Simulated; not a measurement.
# Offsets and T(E) for GaAs/AlAs, part 3 of 4

Wanted: offsets, T(E) and decay with thickness for GaAs/AlAs. The lead is GaAs zinc blende(001) and the layer set into it AlAs zinc blende(001), on a common net of side 4.066 Å (+0.0 % and +0.4 % against typed lattice constants near PBE's). Layer spacings come from each crystal relaxed along the normal on that net, and the joins take bond lengths estimated from both crystals. The first steps treat the bulk crystals alone. A measured valence offset exists (0.57 eV, GaAs higher) and is compared at the end.

PBE DFT, plane waves, PAW files (the session's first sound run).

So far, slowest decay in the lead, at its filling level (Å⁻¹): step 6 (transmission through the layer, stack GaAs 12 / AlAs 2 …) 0.0041.

**8. Transmission through the layer, stack GaAs 12 / AlAs 8, barrier thickness 11.42 Å**

Level of this step: PBE DFT, plane waves, PAW files; ballistic transmission by layer matching, the first crystal as both leads.

System of this step: GaAs (12) / AlAs (8). The cell holds 20 atoms: 6 Ga, 10 As and 4 Al. Cell: a = 4.066 Å, b = 4.066 Å, c = 28.604 Å, α = 90.0°, β = 90.0°, γ = 90.0°. Regions: 0: GaAs, 12 atoms (6 Ga and 6 As); 1: AlAs, 8 atoms (4 Al and 4 As). The structure's axis is c.

A thicker layer on the same net, with the same lead.

File input.yaml:

```yaml
crystal:
  lattice:
    - [4.066, 0.0, 0.0]
    - [0.0, 4.066, 0.0]
    - [0.0, 0.0, 28.6040329634]
  atoms:
    - { symbol: Ga, position: [0.0, 0.0, 0.0] }
    - { symbol: As, position: [0.5, 0.0, 0.0500975646] }
    - { symbol: Ga, position: [0.5, 0.5, 0.1001951292] }
    - { symbol: As, position: [0.0, 0.5, 0.1502926938] }
    - { symbol: Ga, position: [0.0, 0.0, 0.2003902585] }
    - { symbol: As, position: [0.5, 0.0, 0.2504878231] }
    - { symbol: Ga, position: [0.5, 0.5, 0.3005853877] }
    - { symbol: As, position: [0.0, 0.5, 0.3506829523] }
    - { symbol: Ga, position: [0.0, 0.0, 0.4007805169] }
    - { symbol: As, position: [0.5, 0.0, 0.4508780815] }
    - { symbol: Ga, position: [0.5, 0.5, 0.5009756462] }
    - { symbol: As, position: [0.0, 0.5, 0.5510732108] }
    - { symbol: Al, position: [0.0, 0.0, 0.6007444623] }
    - { symbol: As, position: [0.5, 0.0, 0.6505982451] }
    - { symbol: Al, position: [0.5, 0.5, 0.7004520278] }
    - { symbol: As, position: [0.0, 0.5, 0.7503058106] }
    - { symbol: Al, position: [0.0, 0.0, 0.8001595934] }
    - { symbol: As, position: [0.5, 0.0, 0.8500133762] }
    - { symbol: Al, position: [0.5, 0.5, 0.899867159] }
    - { symbol: As, position: [0.0, 0.5, 0.9497209418] }
kpoints:
  mp_grid: { grid: [6, 6, 1] }
scf:
  occupations: { method: fermi_dirac, width: 0.02585 }
  max_iter: 120
hamiltonian:
  xc: pbe
output:
  eigenvalues: true
  transmission:
    leads: [[5, 7]]
    kpoints: [[0.0, 0.0]]
    e_range: [-1.58, 2.12]
    de: 0.05
  write_potential: true
  write_density: true
  volumetric_format: npy
```

Command:

```bash
$ dft run input.yaml --threads 4 --pin off --max-ram 16384MiB --backend cpu --events-out ev --progress --plain --runs-dir out
```

Numbers of over 12 decimals in the logs are rounded to 6 here.

Log:

```text
[...]
Crystal: 20 atoms, lattice volume = 472.892 Å³
Basis set: ecut = 420 eV, 9263 PW (Γ)
Bands: 144, of which v1, the nominal top of the filled ones, is band 120 counted from 1 (119 counted from 0)
Symmetry: 4 space group operations
[...]
k-points: 16 of 36
[...]
k-point 2: bands = [... 116 lower, 6.0927, 6.2571, 6.3808, 6.5380, 8.3505, 8.4324, 8.8774, 8.9181, ... 20 higher]
  k-point 15: bands = [... 116 lower, 4.5817, 4.5847, 4.5856, 4.5858, 8.3748, 8.4048, 8.8225, 8.8235, ... 20 higher]
--- Transmission ---
  basis      : 145 plane waves across, 36 finite elements along
  points     : 1, as listed
[...]
channels       : 1.000000e0 a spin
[...]
junction   : crystal 0 to crystal 0, 7.20 to 32.94 Å
    transmission   : 2.043829e-1 a spin
[...]
[key lines of the parts left out:]
SCF converged after 9 iterations
Free energy (F): -73417.544467 eV
Fermi energy:    7.315330 eV
```

Elapsed: 56 s, on 4 threads of Arm Neoverse V1, shared host; peak memory 1.9 GiB; 3.5 min of CPU time.

One spin. Transmission, mean over the listed wavevectors against energy, zero at the Fermi level:

```tsv
energy (eV)	transmission, mean over the listed wavevectors
-1.58	2.76
-1.48	2.71
-1.38	2.67
-1.28	2.66
-1.18	2.63
-1.08	2.53
-0.98	2.30
-0.88	1.92
-0.78	1.48
-0.68	1.09
-0.58	0.808
-0.48	0.621
-0.38	0.504
-0.28	0.424
-0.18	0
-0.08	0
0.02	0.204
0.12	0.267
0.22	0.292
0.32	0.308
0.42	0.322
0.52	0.337
0.62	0.354
0.72	0.376
0.82	0.411
0.92	0.799
1.02	0.354
1.12	0.374
1.22	0.927
1.32	0.689
1.42	1.10
1.52	1.49
1.62	1.75
1.72	2.02
1.82	2.21
1.92	2.27
2.02	2.18
2.12	1.78
```

At the listed wavevectors the lead's channels close after -0.23 eV and open again at -0.03 eV (grid energies). At +0.17 eV, 0.2 eV over the upper of these grid energies, the mean transmission is 0.28, and at -0.43 eV it is 0.56. In the worse lead the potential repeats within 2 meV, which the program lets pass.

**9. T(E) of the stack, stack GaAs 12 / AlAs 12, barrier thickness 17.12 Å**

System of this step: GaAs (12) / AlAs (12). The cell holds 24 atoms: 6 Ga, 12 As and 6 Al. Its edges and angles: a = 4.066 Å, b = 4.066 Å, c = 34.308 Å, α = 90.0°, β = 90.0°, γ = 90.0°. Regions: 0: GaAs, 12 atoms (6 Ga and 6 As); 1: AlAs, 12 atoms (6 Al and 6 As). The structure's axis is c.

A thicker layer on the same net, with the same lead.

File input.yaml:

```yaml
crystal:
  lattice:
    - [4.066, 0.0, 0.0]
    - [0.0, 4.066, 0.0]
    - [0.0, 0.0, 34.3081099486]
  atoms:
    - { symbol: Ga, position: [0.0, 0.0, 0.0] }
    - { symbol: As, position: [0.5, 0.0, 0.041768328] }
    - { symbol: Ga, position: [0.5, 0.5, 0.083536656] }
    - { symbol: As, position: [0.0, 0.5, 0.125304984] }
    - { symbol: Ga, position: [0.0, 0.0, 0.167073312] }
    - { symbol: As, position: [0.5, 0.0, 0.20884164] }
    - { symbol: Ga, position: [0.5, 0.5, 0.250609968] }
    - { symbol: As, position: [0.0, 0.5, 0.2923782961] }
    - { symbol: Ga, position: [0.0, 0.0, 0.3341466241] }
    - { symbol: As, position: [0.5, 0.0, 0.3759149521] }
    - { symbol: Ga, position: [0.5, 0.5, 0.4176832801] }
    - { symbol: As, position: [0.0, 0.5, 0.4594516081] }
    - { symbol: Al, position: [0.0, 0.0, 0.5008645019] }
    - { symbol: As, position: [0.5, 0.0, 0.5424295793] }
    - { symbol: Al, position: [0.5, 0.5, 0.5839946568] }
    - { symbol: As, position: [0.0, 0.5, 0.6255597342] }
    - { symbol: Al, position: [0.0, 0.0, 0.6671248116] }
    - { symbol: As, position: [0.5, 0.0, 0.708689889] }
    - { symbol: Al, position: [0.5, 0.5, 0.7502549665] }
    - { symbol: As, position: [0.0, 0.5, 0.7918200439] }
    - { symbol: Al, position: [0.0, 0.0, 0.8333851213] }
    - { symbol: As, position: [0.5, 0.0, 0.8749501987] }
    - { symbol: Al, position: [0.5, 0.5, 0.9165152762] }
    - { symbol: As, position: [0.0, 0.5, 0.9580803536] }
kpoints:
  mp_grid: { grid: [6, 6, 1] }
scf:
  occupations: { method: fermi_dirac, width: 0.02585 }
  max_iter: 120
hamiltonian:
  xc: pbe
output:
  eigenvalues: true
  dos: { projected: true, e_range: [-5, 7], de: 0.05 }
  transmission:
    leads: [[5, 7]]
    kpoints: [[0.0, 0.0]]
    e_range: [-1.58, 2.12]
    de: 0.05
  write_potential: true
  write_density: true
  volumetric_format: npy
checkpoint:
  write: b12.run
  compress: false
  write_wavefunctions: false
```

Log:

```text
[...]
Crystal: 24 atoms, lattice volume = 567.194 Å³
Basis set: ecut = 420 eV, 11107 PW (Γ)
Bands: 166, of which v1, the nominal top of the filled ones, is band 138 counted from 1 (137 counted from 0)
Symmetry: 4 space group operations
[...]
k-points: 16 of 36
[...]
k-point 2: bands = [... 134 lower, 6.0364, 6.1483, 6.2757, 6.4237, 8.2457, 8.2721, 8.7515, 8.8562, ... 24 higher]
  k-point 15: bands = [... 134 lower, 4.4662, 4.4689, 4.4697, 4.4698, 8.1933, 8.2151, 8.7195, 8.7205, ... 24 higher]
--- Transmission ---
  basis      : 145 plane waves across, 43 finite elements along
  points     : 1, as listed
[...]
channels       : 1.000000e0 a spin
[...]
junction   : crystal 0 to crystal 0, 7.20 to 38.64 Å
    transmission   : 7.188853e-2 a spin
[...]
[key lines of the parts left out:]
SCF converged after 9 iterations
Free energy (F): -84206.768931 eV
Fermi energy:    7.230359 eV
```

Elapsed: 78 s, on 4 threads; peak memory 2.5 GiB.

At the listed wavevectors the lead's channels close after -0.28 eV and open again at -0.08 eV (grid energies). At +0.12 eV, 0.2 eV over the upper of these grid energies, the mean transmission is 0.089, and at -0.48 eV it is 0.22. In the worse lead the potential repeats within 2.1 meV, which the program lets pass.

**10. The series together**

Times are for 4 threads of Arm Neoverse V1, shared host. Results by setting:

```tsv
no.	barrier thickness (Å)	potential step in the lower lead (meV)	time	memory (GiB)
1	2.86	0.9	37 s	1.3
2	8.57	1.8	59 s	1.8
3	11.42	2	56 s	1.9
4	17.12	2.1	78 s	2.5
```

The runs together. Table of transmission, mean over the listed wavevectors by energy, zero at the Fermi level:

```tsv
energy (eV)	2.86	8.57	11.42	17.12
-1.4800	2.83	2.74	2.71	3.00
-1.2300	2.82	2.62	2.65	2.62
-0.9800	2.80	2.28	2.30	2.47
-0.7300	2.76	1.70	1.27	0.686
-0.4800	2.66	1.09	0.621	0.221
-0.2300	2.20	0.591	0.326	0
0.0200	0	0.319	0.204	0.0719
0.2700	0.911	0.476	0.300	0.101
0.5200	0.922	0.506	0.337	0.125
0.7700	0.926	0.515	0.390	0.179
0.8200	0.926	0.508	0.411	0.240
0.9200	0.926	0.433	0.799	0.143
1.0200	0.921	0.921	0.354	0.0438
1.2700	0.925	0.976	0.727	1.32
1.3200	0.979	1.74	0.689	1.08
1.5200	1.83	1.81	1.49	1.49
1.7700	2.36	2.17	2.13	2.87
1.8700	2.38	2.21	2.26	2.75
1.9200	2.39	2.19	2.27	2.57
2.0200	2.36	2.06	2.18	2.11
```

**11. Band offsets**

This step: Band offsets by the line-up of averaged potentials, PBE DFT, plane waves, PAW files.

The middles of both crystals in the thickest stack are taken as bulk-like. The averaged potential there ties each bulk run's band edges to one scale.

File align.yaml:

```yaml
offset:
  left: { bulk: { run: GaAs.run }, window: [5.011, 10.739], period: 2.866 }
  right: { bulk: { run: AlAs.run }, window: [22.181, 27.885], period: 2.852 }
  interface: { run: b12.run, axis: 3 }
```

Command:

```bash
$ dft align-bands align.yaml -- --threads 4 --pin off
```

Log:

```text
valence offset -0.452 eV, conduction offset +0.853 eV (right less left)
  left: levels by pbe on the potential of pbe; from 5.01 to 10.74 Å its average varies by 0.0019 eV and climbs by -0.0013; the bulk's density to 0.00 %
  right: levels by pbe on the potential of pbe; from 22.18 to 27.89 Å its average varies by 0.0016 eV and climbs by +0.0011; the bulk's density to 0.00 %
  line-up +0.0936 eV
```

Elapsed: 0.1 s, on 4 threads.

Numbers from this step:

| Item | Value |
| --- | --- |
| valence-band offset | -0.4517 eV |
| conduction-band offset | 0.8534 eV |
| line-up of the mean potentials | 0.09359 eV |
| climb of the potential across the left window | -0.001261 eV |
| climb of the potential across the right window | 0.001138 eV |

The valence offset is -0.45 eV. Inside the windows the averaged potential varies by 0.0019 eV at most, within the program's limit of 0.03 eV. By hand: the valence edge lies +1.602 eV from the mean potential in the first crystal and +1.057 eV in the second, and the means differ by +0.094 eV across the join, so the offset is (+1.057) − (+1.602) + (+0.094) = -0.452 eV.

**12. The alignment as a diagram**

This step: Band alignment, PBE DFT, plane waves, PAW files.

No new run: the edges on one scale.

The band alignment (eV, zero at the valence edge of the left side):

```tsv
	conduction bottom	valence top
GaAs (PBE)	0.15	0.00
AlAs (PBE)	1.01	-0.45
```

**13. Relaxing the interfaces**

This step: PBE DFT, plane waves, PAW files.

The stack is relaxed at a fixed cell, since the spacings at the joins were only estimated. The total length stays as laid. The atoms in the middle of the lead are held.

input.yaml, as its differences from that of step 9:

```diff
@@ -33,3 +33,3 @@
 scf:
-  occupations: { method: fermi_dirac, width: 0.02585 }
+  occupations: { method: fixed }
   max_iter: 120
@@ -38,15 +38,7 @@
 output:
-  eigenvalues: true
-  dos: { projected: true, e_range: [-5, 7], de: 0.05 }
-  transmission:
-    leads: [[5, 7]]
-    kpoints: [[0.0, 0.0]]
-    e_range: [-1.58, 2.12]
-    de: 0.05
-  write_potential: true
-  write_density: true
-  volumetric_format: npy
-checkpoint:
-  write: b12.run
-  compress: false
-  write_wavefunctions: false
+  eigenvalues: false
+  forces: true
+relax:
+  f_tol: 0.03
+  max_steps: 40
+  constraints: [{ sites: [2, 3, 4, 5, 6, 7, 8, 9] }]
```

Command:

```bash
$ dft run input.yaml --threads 4 --pin off --max-ram 16384MiB --backend cpu --events-out ev --progress --plain --runs-dir out
```

Log:

```text
settings of this run that can trade accuracy for cost: output.eigenvalues: false. Do not mix this run's numbers with those of runs without the same settings; the input reference describes each key
[...]
Crystal: 24 atoms, lattice volume = 567.194 Å³
Basis set: ecut = 420 eV, 11107 PW (Γ), exchange–correlation on 60×60×480 points (8 copies of the dense FFT grid, shifted against one another)
Bands: 166, of which v1, the nominal top of the filled ones, is band 138 counted from 1 (137 counted from 0)
Symmetry: 4 space group operations
[...]
k-points: 16 of 36
[...]
SCF iter   1: F=—  HF=-84206.784867 eV  |F-HF|=—  |Δ(HF+E_count)|=         —  Δρ=1.74e-3  dr2=5.06e-2  ethr=1.77e-3  ⟨swp⟩=4.7  Hψ=7937  notcnv=0  defer=381
[...]
SCF iter   6: F=-84206.768952 eV  HF=-84206.768939 eV  |F-HF|=1.27e-5  |Δ(HF+E_count)|=   2.46e-5  Δρ=3.30e-5  dr2=7.54e-6  ethr=8.15e-9  ⟨swp⟩=2.0  Hψ=8482  notcnv=0
SCF 1 converged in 6 iterations: F = -84206.768952 eV  dr2 = 7.54e-6
[...]
relax step   1: F+E_penalty+E_count = -84206.76895160 eV  Δ(F+E_penalty+E_count) = +0.000e0 eV  max|allowed force component| = 3.537e-2 eV/Å  Δτ_max = 0.0000 Å  (6 SCF iters, dr2 threshold 2.25e-5 eV, accepted)
[...]
SCF iter   6: F=-84206.769156 eV  HF=-84206.769157 eV  |F-HF|=4.96e-9  |Δ(HF+E_count)|=   1.05e-7  Δρ=1.61e-6  dr2=3.29e-8  ethr=3.62e-11  ⟨swp⟩=4.0  Hψ=8820  notcnv=0
SCF 2 converged in 6 iterations: F = -84206.769156 eV  dr2 = 3.29e-8
relax step   2: F+E_penalty+E_count = -84206.76915650 eV  Δ(F+E_penalty+E_count) = -2.049e-4 eV  max|allowed force component| = 5.619e-3 eV/Å  Δτ_max = 0.0063 Å  (6 SCF iters, accepted)
SCF converged after 6 iterations
Free energy (F): -84206.769156 eV
[...]
Internal energy: -84206.769156 eV  (E = F + TS)
E sigma→0 (E₀):  -84206.769156 eV
Fermi energy:    6.845641 eV
[...]
--- Forces (eV/Å), atoms counted from 1 ---
  atom   1  Ga     0.00000000     0.00000000     0.00473140
  atom   2  As    -0.00000000     0.00000000    -0.00021509
  atom   3  Ga    -0.00000000     0.00000000    -0.00421825
  atom   4  As    -0.00000000     0.00000000    -0.00206725
  atom   5  Ga     0.00000000     0.00000000     0.00041762
  atom   6  As     0.00000000     0.00000000     0.00000048
  atom   7  Ga    -0.00000000     0.00000000    -0.00040757
  atom   8  As     0.00000000     0.00000000     0.00193173
  atom   9  Ga     0.00000000     0.00000000     0.00201744
  atom  10  As    -0.00000000     0.00000000    -0.00142303
  atom  11  Ga     0.00000000     0.00000000     0.00514095
  atom  12  As    -0.00000000     0.00000000    -0.00281003
  atom  13  Al    -0.00000000     0.00000000    -0.00532484
  atom  14  As     0.00000000     0.00000000     0.00104803
  atom  15  Al     0.00000000     0.00000000     0.00081370
  atom  16  As     0.00000000     0.00000000     0.00060748
  atom  17  Al     0.00000000     0.00000000     0.00052857
  atom  18  As     0.00000000     0.00000000     0.00064753
  atom  19  Al     0.00000000     0.00000000     0.00081974
  atom  20  As     0.00000000     0.00000000     0.00062481
  atom  21  Al     0.00000000     0.00000000     0.00107871
  atom  22  As    -0.00000000     0.00000000    -0.00160744
  atom  23  Al    -0.00000000     0.00000000    -0.00561903
  atom  24  As     0.00000000     0.00000000     0.00327339
  max |Σ_I F_I| component: 1.09e-5 eV/Å
--- Relaxed structure (2 steps of the walk, 2 accepted, 0 SCFs on fresh bases) ---
  F+E_penalty+E_count = -84206.76915650 eV   max|allowed force component| = 5.619e-3 eV/Å
  atoms:
    - { symbol: Ga, position: [0, 0.0, -1.817190895909921e-5] }
    - { symbol: As, position: [0.5, 0.0, 0.041760] }
    - { symbol: Ga, position: [0.5, 0.5, 0.083537] }
    - { symbol: As, position: [0.0, 0.5, 0.125305] }
    - { symbol: Ga, position: [0.0, 0.0, 0.167073] }
    - { symbol: As, position: [0.5, 0.0, 0.208842] }
    - { symbol: Ga, position: [0.5, 0.5, 0.250610] }
    - { symbol: As, position: [0.0, 0.5, 0.292378] }
    - { symbol: Ga, position: [0.0, 0.0, 0.334147] }
    - { symbol: As, position: [0.5, 0.0, 0.375915] }
    - { symbol: Ga, position: [0.5, 0.5, 0.417673] }
    - { symbol: As, position: [2.565908168336118e-19, 0.5, 0.459634] }
    - { symbol: Al, position: [2.4302607840881946e-19, 0.0, 0.501037] }
    - { symbol: As, position: [0.5, 0.0, 0.542589] }
    - { symbol: Al, position: [0.5, 0.5, 0.584143] }
    - { symbol: As, position: [2.047088416737635e-19, 0.5, 0.625705] }
    - { symbol: Al, position: [1.917463934263344e-19, 0.0, 0.667261] }
    - { symbol: As, position: [0.5, 0.0, 0.708822] }
    - { symbol: Al, position: [0.5, 0.5, 0.750385] }
    - { symbol: As, position: [1.8096307874600887e-19, 0.5, 0.791949] }
    - { symbol: Al, position: [1.9539185022222761e-19, 0.0, 0.833524] }
    - { symbol: As, position: [0.5, 0.0, 0.875099] }
    - { symbol: Al, position: [0.5, 0.5, 0.916670] }
    - { symbol: As, position: [0, 0.5, 0.958046] }
[...]
```

It took 69 s on 4 threads; peak memory 2.4 GiB.

Step by step:

```tsv
step	energy less that of the first step (eV)	largest force component (eV/Å)
1	0.0000	0.0354
2	-0.0002	0.0056
```

Forces are held to the 4 operations that the run works with; a distortion that breaks them can't arise in this run.

The relaxed structure:

```cif
data_structure
_symmetry_space_group_name_H-M 'P 1'
_symmetry_Int_Tables_number 1
_cell_length_a 4.0660
_cell_length_b 4.0660
_cell_length_c 34.3081
_cell_angle_alpha 90.000
_cell_angle_beta 90.000
_cell_angle_gamma 90.000
_cell_volume 567.19
loop_
_atom_site_label
_atom_site_type_symbol
_atom_site_fract_x
_atom_site_fract_y
_atom_site_fract_z
_atom_site_occupancy
Ga1 Ga 0.00000 0.00000 0.99998 1
As2 As 0.50000 0.00000 0.04176 1
Ga3 Ga 0.50000 0.50000 0.08354 1
As4 As 0.00000 0.50000 0.12530 1
Ga5 Ga 0.00000 0.00000 0.16707 1
As6 As 0.50000 0.00000 0.20884 1
Ga7 Ga 0.50000 0.50000 0.25061 1
As8 As 0.00000 0.50000 0.29238 1
Ga9 Ga 0.00000 0.00000 0.33415 1
As10 As 0.50000 0.00000 0.37591 1
Ga11 Ga 0.50000 0.50000 0.41767 1
As12 As 0.00000 0.50000 0.45963 1
Al13 Al 0.00000 0.00000 0.50104 1
As14 As 0.50000 0.00000 0.54259 1
Al15 Al 0.50000 0.50000 0.58414 1
As16 As 0.00000 0.50000 0.62571 1
Al17 Al 0.00000 0.00000 0.66726 1
As18 As 0.50000 0.00000 0.70882 1
Al19 Al 0.50000 0.50000 0.75039 1
As20 As 0.00000 0.50000 0.79195 1
Al21 Al 0.00000 0.00000 0.83352 1
As22 As 0.50000 0.00000 0.87510 1
Al23 Al 0.50000 0.50000 0.91667 1
As24 As 0.00000 0.50000 0.95805 1
```

This step gave:

| Quantity | Value |
| --- | --- |
| free energy | -84206.7692 eV |
| Fermi energy | 6.846 eV |

The largest force component on a free atom ends at 0.0056 eV/Å.

[end of part 3 of 4]

[Logs are printed without paths, hosts, clocks, repeated set-up lines and the standing remarks that a program may print on its own settings, such as how far it seeks lower states.]

[Hosts, paths, dates, database ids (printed as entryN), source tags and the programs' standing remarks are cut or masked in the printed files.]
